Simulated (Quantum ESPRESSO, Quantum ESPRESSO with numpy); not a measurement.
# Sc2AsP (invented, CuAu-ordered zincblende type): deformation potentials from strained cells, part 2 of 2

Wanted: volume and shear deformation potentials of Sc2AsP (invented, CuAu-ordered zincblende type), with elastic constants from the same runs. The cell was relaxed beforehand at this level; its volume lies 26.8 % under that of the starting entry.

Quantum ESPRESSO 7.5; DFT PBEsol, scalar-relativistic, plane waves, GBRV ultrasoft pseudopotentials.

So far. Step 2 (Ground state): At this level the gap is 1.35 eV on the k-mesh of the self-consistent run, which can miss the band edges. Step 3 (Effective masses): The refined gap is 1.347 eV, within a few meV of the value on the ground-state mesh.

**9. Strained cell: along x, +1 %**

Input file bands.in:

```
 &control
  verbosity = 'high'
    calculation='bands',
    prefix='x',
    outdir='./tmp',
    pseudo_dir='./pseudo',
 /
 &system
  nbnd = 24
    ibrav=0,
    nat=4,
    ntyp=3,
    ecutwfc=40.0,
    ecutrho=240.0,
    occupations='fixed',
 /
 &electrons
  diago_full_acc = .true.
  diago_thr_init = 1.0d-9
    conv_thr=1.0d-10,
    mixing_beta=0.7,
    electron_maxstep=100,
 /
 ATOMIC_SPECIES
 P      30.9738  P.upf
 As     74.9216  As.upf
 Sc     44.9559  Sc.upf
CELL_PARAMETERS angstrom
     4.260724757    0.000000000    0.000000000
     0.000000000    4.218539363    0.000000000
     0.000000000    0.000000000    5.928812734
ATOMIC_POSITIONS crystal
 P      0.000000000   0.000000000  -0.001112554
 As     0.500000000   0.500000000   0.498913647
 Sc     0.000000000   0.500000000   0.241229977
 Sc     0.500000000   0.000000000   0.760968930
K_POINTS crystal
 3
   0.500000000  0.500000000  0.000000000 1
   0.000000000  0.000000000  0.000000000 1
   0.000000000  0.000000000  0.000000000 1
```

Started as:

```bash
$ OMP_NUM_THREADS=1 mpirun -n 4 pw.x -nk 4 -in bands.in > bands.out
```

Log:

```text
[banner, memory and clock lines left out]
Program PWSCF v.7.5

     Atomic positions and unit cell read from directory:
     ./tmp/x.save/

     Message from routine setup:
     using ibrav=0 with symmetry is DISCOURAGED, use correct ibrav instead

     Message from routine divide_et_impera:
     suboptimal parallelization: some nodes have no k-points

     G-vector sticks info

     bravais-lattice index     =            0
     lattice parameter (alat)  =       8.0516  a.u.
     unit-cell volume          =     719.1342 (a.u.)^3
     number of atoms/cell      =            4
[...]
k = 0.5000 0.5050 0.0000 (  3088 PWs)   bands (ev):

   -43.6472 -43.6448 -22.4045 -22.3820 -22.3784 -22.3740 -22.3719 -22.3553
    -3.5586  -3.0171   2.5986   2.5995   4.7422   4.7526   4.7597   4.7651
     6.1397   6.3280   7.8036   7.8213   8.1750   8.1821   8.1943   8.4115

          k = 0.0000 0.0000 0.0000 (  3039 PWs)   bands (ev):

[...]
k = 0.0000 0.0000 0.0000 (  3039 PWs)   bands (ev):

[...]
-4.3833  -3.2202   2.6323   4.1389   4.1905   4.2402   4.7369   4.8072
     6.2484   7.5339   7.6024   7.8562   8.1879   8.3729   8.3928   8.6084

     XML data file, pseudopotentials, collected wavefunctions
```

Elapsed: 2.7 s, on 4 MPI ranks of Arm Neoverse V2, shared host; peak memory 0.16 GiB; 11 s of CPU time.

From the highest filled level of the list; bands 1 to 16 are filled. Levels at the listed points:

```csv
k1,k2,k3,band 14 (eV),band 15 (eV),band 16 (eV),band 17 (eV),band 18 (eV),band 19 (eV)
0.5,0.5,0,-0.0546,-0.0475,-0.0421,1.332,1.521,2.996
0,0,0,-0.567,-0.0703,0,1.441,2.727,2.795
0,0,0,-0.567,-0.0703,0,1.441,2.727,2.795
```

**10. Ground state of the strained cell: along x, -1 %**

The opposite sign, so that central differences cancel the even orders.

The cell differs from the one that the last finished run ended in (a 4.261 → 4.176 Å).

Input file relax.in:

```
 &control
    calculation='relax',
    prefix='x',
    outdir='./tmp',
    pseudo_dir='./pseudo',
    tprnfor=.true.,
    tstress=.true.,
    forc_conv_thr=1.5d-04,
    etot_conv_thr=1.0d-06,
    nstep=40,
 /
 &system
    ibrav=0,
    nat=4,
    ntyp=3,
    ecutwfc=40.0,
    ecutrho=240.0,
    occupations='fixed',
    nbnd=18,
 /
 &electrons
    conv_thr=1.0d-10,
    mixing_beta=0.7,
    electron_maxstep=100,
 /
 &ions
 /
ATOMIC_SPECIES
 P      30.9738  P.upf
 As     74.9216  As.upf
 Sc     44.9559  Sc.upf
CELL_PARAMETERS angstrom
     4.176353969    0.000000000    0.000000000
     0.000000000    4.218539363    0.000000000
     0.000000000    0.000000000    5.928812734
ATOMIC_POSITIONS crystal
 P      0.000000000   0.000000000   0.000000000
 As     0.500000000   0.500000000   0.500000000
 Sc     0.000000000   0.500000000   0.240185600
 Sc     0.500000000   0.000000000   0.759814400
K_POINTS automatic
 4 4 4 0 0 0
```

Started as:

```bash
$ OMP_NUM_THREADS=1 mpirun -n 4 pw.x -nk 4 -in relax.in > relax.out
```

Log:

```text
[banner, memory and clock lines left out]
Program PWSCF v.7.5

     Message from routine setup:
     using ibrav=0 with symmetry is DISCOURAGED, use correct ibrav instead

     G-vector sticks info

     bravais-lattice index     =            0
     lattice parameter (alat)  =       7.8922  a.u.
     unit-cell volume          =     704.8939 (a.u.)^3
     number of atoms/cell      =            4
     number of atomic types    =            3
     number of electrons       =        32.00
[...]
bfgs converged in   5 scf cycles and   4 bfgs steps
     (criteria: energy <  1.0E-06 Ry, force <  1.5E-04 Ry/Bohr)

     End of BFGS Geometry Optimization

     Final energy             =    -244.2023954466 Ry

     File ./tmp/x.bfgs deleted, as requested
Begin final coordinates

ATOMIC_POSITIONS (crystal)
[...]
Sc               0.0000000000        0.5000000000        0.2391472076
Sc               0.5000000000        0.0000000000        0.7586192253
End final coordinates

     XML data file, charge density, pseudopotentials, collected wavefunctions
[key lines of the parts left out:]
!    total energy              =    -244.20239545 Ry
convergence has been achieved in   5 iterations
```

Elapsed: 41 s, on 4 MPI ranks; peak memory 0.16 GiB.

Relaxation path:

```csv
step,energy less that of the first step (eV),largest force (eV/Å)
1,0.0000,0.0978
2,-0.0006,0.0702
3,-0.0010,0.0397
4,-0.0012,0.0010
5,-0.0012,0.0008
```

The relaxed structure:

```
P As Sc
1.0
     4.17635    0.00000    0.00000
     0.00000    4.21854    0.00000
     0.00000    0.00000    5.92881
P As Sc
1 1 2
Direct
  0.00000 0.00000 0.00113
  0.50000 0.50000 0.50110
  0.00000 0.50000 0.23915
  0.50000 0.00000 0.75862
```

The relaxation ends 0.3 meV an atom lower, with a largest force of 7.9e-4 eV/Å.

**11. Strained cell: along x, -1 %**

bands.in, as its differences from that of step 9:

```diff
@@ -28,3 +28,3 @@
 CELL_PARAMETERS angstrom
-     4.260724757    0.000000000    0.000000000
+     4.176353969    0.000000000    0.000000000
      0.000000000    4.218539363    0.000000000
@@ -32,6 +32,6 @@
 ATOMIC_POSITIONS crystal
- P      0.000000000   0.000000000  -0.001112554
- As     0.500000000   0.500000000   0.498913647
- Sc     0.000000000   0.500000000   0.241229977
- Sc     0.500000000   0.000000000   0.760968930
+ P      0.000000000   0.000000000   0.001135047
+ As     0.500000000   0.500000000   0.501098520
+ Sc     0.000000000   0.500000000   0.239147208
+ Sc     0.500000000   0.000000000   0.758619225
 K_POINTS crystal
```

Started as:

```bash
$ OMP_NUM_THREADS=1 mpirun -n 4 pw.x -nk 4 -in bands.in > bands.out
```

Log:

```text
[banner, memory and clock lines left out]
Program PWSCF v.7.5

     Atomic positions and unit cell read from directory:
     ./tmp/x.save/

     Message from routine setup:
     using ibrav=0 with symmetry is DISCOURAGED, use correct ibrav instead

     Message from routine divide_et_impera:
     suboptimal parallelization: some nodes have no k-points

     G-vector sticks info

     bravais-lattice index     =            0
     lattice parameter (alat)  =       7.8922  a.u.
     unit-cell volume          =     704.8939 (a.u.)^3
     number of atoms/cell      =            4
[...]
k = 0.5000 0.4950 0.0000 (  3048 PWs)   bands (ev):

   -43.3933 -43.3911 -22.1616 -22.1404 -22.1336 -22.1247 -22.1228 -22.1117
    -3.3856  -2.8467   2.7420   2.7427   4.9213   4.9238   4.9322   4.9328
     6.3124   6.5029   8.0442   8.0653   8.4151   8.4241   8.4338   8.6447

          k = 0.0000 0.0000 0.0000 (  2985 PWs)   bands (ev):

[...]
k = 0.0000 0.0000 0.0000 (  2985 PWs)   bands (ev):

[...]
-4.2541  -3.0612   2.7478   4.3046   4.3597   4.3899   4.9481   5.0218
     6.3990   7.7707   7.7988   8.0772   8.4287   8.6087   8.6291   8.8776

     XML data file, pseudopotentials, collected wavefunctions
```

It took 2.5 s on 4 MPI ranks; peak memory 0.16 GiB.

From the highest filled level of the list; bands 1 to 16 are filled. Levels at the listed points:

```csv
k1,k2,k3,band 14 (eV),band 15 (eV),band 16 (eV),band 17 (eV),band 18 (eV),band 19 (eV)
0.5,0.5,0,-0.098,-0.0896,-0.0891,1.291,1.481,3.022
0,0,0,-0.6319,-0.0737,0,1.377,2.749,2.777
0,0,0,-0.6319,-0.0737,0,1.377,2.749,2.777
```

**12. Ground state of the strained cell: along z, +1 %**

A stretch along z gives the potentials and stresses for that axis.

The cell differs from the one that the last finished run ended in (a 4.176 → 4.219 Å, c 5.929 → 5.988 Å).

relax.in, as its differences from that of step 10:

```diff
@@ -32,5 +32,5 @@
 CELL_PARAMETERS angstrom
-     4.176353969    0.000000000    0.000000000
+     4.218539363    0.000000000    0.000000000
      0.000000000    4.218539363    0.000000000
-     0.000000000    0.000000000    5.928812734
+     0.000000000    0.000000000    5.988100861
 ATOMIC_POSITIONS crystal
```

Started as:

```bash
$ OMP_NUM_THREADS=1 mpirun -n 4 pw.x -nk 4 -in relax.in > relax.out
```

Log:

```text
[banner, memory and clock lines left out]
Program PWSCF v.7.5

     Message from routine setup:
     using ibrav=0 with symmetry is DISCOURAGED, use correct ibrav instead

     G-vector sticks info

     bravais-lattice index     =            0
     lattice parameter (alat)  =       7.9719  a.u.
     unit-cell volume          =     719.1342 (a.u.)^3
     number of atoms/cell      =            4
     number of atomic types    =            3
     number of electrons       =        32.00
[...]
bfgs converged in   4 scf cycles and   3 bfgs steps
     (criteria: energy <  1.0E-06 Ry, force <  1.5E-04 Ry/Bohr)

     End of BFGS Geometry Optimization

     Final energy             =    -244.2024214938 Ry

     File ./tmp/x.bfgs deleted, as requested
Begin final coordinates

ATOMIC_POSITIONS (crystal)
[...]
Sc               0.0000000000        0.5000000000        0.2403440561
Sc               0.5000000000        0.0000000000        0.7596559439
End final coordinates

     XML data file, charge density, pseudopotentials, collected wavefunctions
[key lines of the parts left out:]
!    total energy              =    -244.20242149 Ry
convergence has been achieved in   8 iterations
```

The job ended after 25 s (4 MPI ranks; peak memory 0.16 GiB).

**13. Strained cell: along z, +1 %**

bands.in, as its differences from that of step 11:

```diff
@@ -28,10 +28,10 @@
 CELL_PARAMETERS angstrom
-     4.176353969    0.000000000    0.000000000
+     4.218539363    0.000000000    0.000000000
      0.000000000    4.218539363    0.000000000
-     0.000000000    0.000000000    5.928812734
+     0.000000000    0.000000000    5.988100861
 ATOMIC_POSITIONS crystal
- P      0.000000000   0.000000000   0.001135047
- As     0.500000000   0.500000000   0.501098520
- Sc     0.000000000   0.500000000   0.239147208
- Sc     0.500000000   0.000000000   0.758619225
+ P      0.000000000   0.000000000   0.000000000
+ As     0.500000000   0.500000000   0.500000000
+ Sc     0.000000000   0.500000000   0.240344056
+ Sc     0.500000000   0.000000000   0.759655944
 K_POINTS crystal
```

Started as:

```bash
$ OMP_NUM_THREADS=1 mpirun -n 4 pw.x -nk 4 -in bands.in > bands.out
```

Log:

```text
[banner, memory and clock lines left out]
Program PWSCF v.7.5

     Atomic positions and unit cell read from directory:
     ./tmp/x.save/

     Message from routine setup:
     using ibrav=0 with symmetry is DISCOURAGED, use correct ibrav instead

     Message from routine divide_et_impera:
     suboptimal parallelization: some nodes have no k-points

     G-vector sticks info

     bravais-lattice index     =            0
     lattice parameter (alat)  =       7.9719  a.u.
     unit-cell volume          =     719.1342 (a.u.)^3
     number of atoms/cell      =            4
[...]
k = 0.5000 0.5000 0.0000 (  3096 PWs)   bands (ev):

   -43.6453 -43.6453 -22.4053 -22.3841 -22.3805 -22.3680 -22.3680 -22.3583
    -3.5509  -3.0146   2.6126   2.6126   4.7258   4.7373   4.7373   4.7378
     6.1503   6.3398   7.8247   7.8247   8.1817   8.1817   8.2062   8.4059

          k = 0.0000 0.0000 0.0000 (  3019 PWs)   bands (ev):

[...]
k = 0.0000 0.0000 0.0000 (  3019 PWs)   bands (ev):

[...]
-4.3832  -3.2309   2.6047   4.1727   4.1727   4.2239   4.8126   4.8126
     6.2249   7.5658   7.5722   7.8344   8.1888   8.3786   8.3786   8.6078

     XML data file, pseudopotentials, collected wavefunctions
```

Elapsed: 2.4 s, on 4 MPI ranks; peak memory 0.16 GiB.

From the highest filled level of the list; bands 1 to 16 are filled. Levels at the listed points:

```
 k1   k2  k3  band 14 (eV)  band 15 (eV)  band 16 (eV)  band 17 (eV)  band 18 (eV)  band 19 (eV)
0.5  0.5   0       -0.0754       -0.0754       -0.0749         1.338         1.527         3.012
  0    0   0       -0.5887             0             0         1.412         2.753          2.76
  0    0   0       -0.5887             0             0         1.412         2.753          2.76
```

**14. Ground state of the strained cell: along z, -1 %**

The opposite sign, so that central differences cancel the even orders.

The cell differs from the one that the last finished run ended in (c 5.988 → 5.870 Å).

relax.in, as its differences from that of step 12:

```diff
@@ -34,3 +34,3 @@
      0.000000000    4.218539363    0.000000000
-     0.000000000    0.000000000    5.988100861
+     0.000000000    0.000000000    5.869524607
 ATOMIC_POSITIONS crystal
```

Started as:

```bash
$ OMP_NUM_THREADS=1 mpirun -n 4 pw.x -nk 4 -in relax.in > relax.out
```

Log:

```text
[banner, memory and clock lines left out]
Program PWSCF v.7.5

     Message from routine setup:
     using ibrav=0 with symmetry is DISCOURAGED, use correct ibrav instead

     G-vector sticks info

     bravais-lattice index     =            0
     lattice parameter (alat)  =       7.9719  a.u.
     unit-cell volume          =     704.8939 (a.u.)^3
     number of atoms/cell      =            4
     number of atomic types    =            3
     number of electrons       =        32.00
[...]
bfgs converged in   4 scf cycles and   3 bfgs steps
     (criteria: energy <  1.0E-06 Ry, force <  1.5E-04 Ry/Bohr)

     End of BFGS Geometry Optimization

     Final energy             =    -244.2024456984 Ry

     File ./tmp/x.bfgs deleted, as requested
Begin final coordinates

ATOMIC_POSITIONS (crystal)
[...]
Sc               0.0000000000        0.5000000000        0.2400377566
Sc               0.5000000000        0.0000000000        0.7599622434
End final coordinates

     XML data file, charge density, pseudopotentials, collected wavefunctions
[key lines of the parts left out:]
!    total energy              =    -244.20244570 Ry
convergence has been achieved in   8 iterations
```

Run time: 25 s. Hardware: 4 MPI ranks; peak memory 0.16 GiB.

**15. Strained cell: along z, -1 %**

bands.in, as its differences from that of step 13:

```diff
@@ -30,3 +30,3 @@
      0.000000000    4.218539363    0.000000000
-     0.000000000    0.000000000    5.988100861
+     0.000000000    0.000000000    5.869524607
 ATOMIC_POSITIONS crystal
@@ -34,4 +34,4 @@
  As     0.500000000   0.500000000   0.500000000
- Sc     0.000000000   0.500000000   0.240344056
- Sc     0.500000000   0.000000000   0.759655944
+ Sc     0.000000000   0.500000000   0.240037757
+ Sc     0.500000000   0.000000000   0.759962243
 K_POINTS crystal
```

Started as:

```bash
$ OMP_NUM_THREADS=1 mpirun -n 4 pw.x -nk 4 -in bands.in > bands.out
```

Log:

```text
[banner, memory and clock lines left out]
Program PWSCF v.7.5

     Atomic positions and unit cell read from directory:
     ./tmp/x.save/

     Message from routine setup:
     using ibrav=0 with symmetry is DISCOURAGED, use correct ibrav instead

     Message from routine divide_et_impera:
     suboptimal parallelization: some nodes have no k-points

     G-vector sticks info

     bravais-lattice index     =            0
     lattice parameter (alat)  =       7.9719  a.u.
     unit-cell volume          =     704.8939 (a.u.)^3
     number of atoms/cell      =            4
[...]
k = 0.5000 0.5000 0.0000 (  3032 PWs)   bands (ev):

   -43.3931 -43.3931 -22.1608 -22.1385 -22.1320 -22.1288 -22.1288 -22.1088
    -3.3939  -2.8499   2.7286   2.7286   4.9380   4.9380   4.9589   4.9612
     6.3007   6.4898   8.0387   8.0387   8.4188   8.4188   8.4219   8.6617

          k = 0.0000 0.0000 0.0000 (  2963 PWs)   bands (ev):

[...]
k = 0.0000 0.0000 0.0000 (  2963 PWs)   bands (ev):

[...]
-4.2543  -3.0503   2.7751   4.3235   4.3235   4.4061   4.9429   4.9429
     6.4242   7.7364   7.8298   8.1000   8.4273   8.6227   8.6227   8.8808

     XML data file, pseudopotentials, collected wavefunctions
```

Run time: 2.4 s. Hardware: 4 MPI ranks; peak memory 0.16 GiB; 9.3 s of CPU time.

From the highest filled level of the list; bands 1 to 16 are filled. Levels at the listed points:

| k1 | k2 | k3 | band 14 (eV) | band 15 (eV) | band 16 (eV) | band 17 (eV) | band 18 (eV) | band 19 (eV) |
| --- | --- | --- | --- | --- | --- | --- | --- | --- |
| 0.5 | 0.5 | 0 | -0.0232 | -0.0023 | 0 | 1.339 | 1.529 | 3.078 |
| 0 | 0 | 0 | -0.555 | -0.0182 | -0.0182 | 1.463 | 2.775 | 2.869 |
| 0 | 0 | 0 | -0.555 | -0.0182 | -0.0182 | 1.463 | 2.775 | 2.869 |

**16. Deformation potentials**

Levels of different cells share no zero. Differences between bands need none; single edges are taken against the potential at the nuclei and a deep semicore band.

This step: DFT PBEsol, scalar-relativistic, plane waves, GBRV ultrasoft pseudopotentials (Quantum ESPRESSO with numpy post-processing).

Numbers from this step:

| Quantity | Value |
| --- | --- |
| modulus for uniform scaling (Voigt) | 63.2 GPa |
| conduction volume potential | 4.386 eV, from the deepest semicore band |
| valence volume potential | 3.395 eV, from the deepest semicore band |
| longitudinal constants | 74.8, 74.8, 65.4 GPa, along x, y and z of the run's Cartesian frame, ions relaxed |
| effective acoustic potentials | 4.6, 5.21 eV, electrons and holes, as the scattering model takes them: the volume part, with a shear part where a uniaxial potential or b and d were obtained; below cubic symmetry the r.m.s. over the strain directions that were run, each counted once |
| bulk modulus | 63 GPa |
| volume deformation potential of the gap | 0.991 eV, dE_gap/dlnV |
| pressure coefficient of the gap | -9.3 meV/GPa |

Central differences at +-0.01; hydro per unit volume strain; mean over a degenerate set; potential at the nuclei: smooth potential under a Gaussian of 0.2 Å, mean over atoms; neither reference gives absolute potentials. Deformation, by row:

| strain | band | point | kx (Å⁻¹) | ky (Å⁻¹) | kz (Å⁻¹) | dE/d(strain), from the electrostatic potential at the nuclei (eV) | the same from the deepest semicore band (eV) | lowest branch less the mean (eV) | highest branch less the mean (eV) |
| --- | --- | --- | --- | --- | --- | --- | --- | --- | --- |
| hydro | conduction | M | -0.745 | -0.745 | 0 | 3.715 | 4.386 | - | - |
| hydro | conduction | Γ | 0 | 0 | 0 | 3.64 | 4.311 | - | - |
| hydro | valence | Γ | 0 | 0 | 0 | 2.724 | 3.395 | 0 | 0 |
| xx | conduction | M | -0.745 | -0.745 | 0 | 3.378 | 4.052 | - | - |
| xx | conduction | Γ | 0 | 0 | 0 | 4.482 | 5.156 | - | - |
| xx | valence | Γ | 0 | 0 | 0 | 1.368 | 2.042 | -3.601 | 3.601 |
| zz | conduction | M | -0.745 | -0.745 | 0 | 4.41 | 5.089 | - | - |
| zz | conduction | Γ | 0 | 0 | 0 | 1.963 | 2.641 | - | - |
| zz | valence | Γ | 0 | 0 | 0 | 5.417 | 6.095 | 0 | 0 |

One per cent more volume, by uniform scaling, moves the gap of 1.35 eV by +10 meV.

**17. What came out**

| Quantity | Value |
| --- | --- |
| modulus for uniform scaling (Voigt) | 63.2 GPa |
| conduction volume potential | 4.386 eV, from the deepest semicore band |
| valence volume potential | 3.395 eV, from the deepest semicore band |
| longitudinal constants | 74.8, 74.8, 65.4 GPa, along x, y and z of the run's Cartesian frame, ions relaxed |
| effective acoustic potentials | 4.6, 5.21 eV, electrons and holes, as the scattering model takes them: the volume part, with a shear part where a uniaxial potential or b and d were obtained; below cubic symmetry the r.m.s. over the strain directions that were run, each counted once |
| bulk modulus | 63 GPa |
| volume deformation potential of the gap | 0.991 eV, dE_gap/dlnV |
| pressure coefficient of the gap | -9.3 meV/GPa |

What this shows: The gap changes by 0.99 eV per unit of uniform volume strain, and by -9 meV per GPa of hydrostatic pressure. Uniform shrinking of the cell narrows the gap. Pressure strains the axes unevenly, so the pressure coefficient follows from the strain along each axis and is not the volume potential over the bulk modulus. Differences between bands need no reference. Shifts of a single edge depend on the reference, and neither one used here is absolute. Spin–orbit coupling is left out, which can shift and split bands of the heavier elements. The structure was built on a prototype and is not known to exist; its stability against other structures was not tested. Below cubic symmetry pressure strains the axes unequally, so the pressure coefficient is built from the potentials along the axes and differs from −a/B.

[Launcher and loader lines and one remark on files are left out of these logs.]

[Logs are printed without paths, hosts, clocks, repeated set-up lines and the standing remarks that a program may print on its own settings, such as how far it seeks lower states.]

[Hosts, paths, dates, database ids (printed as entryN), source tags and the programs' standing remarks are cut or masked in the printed files.]
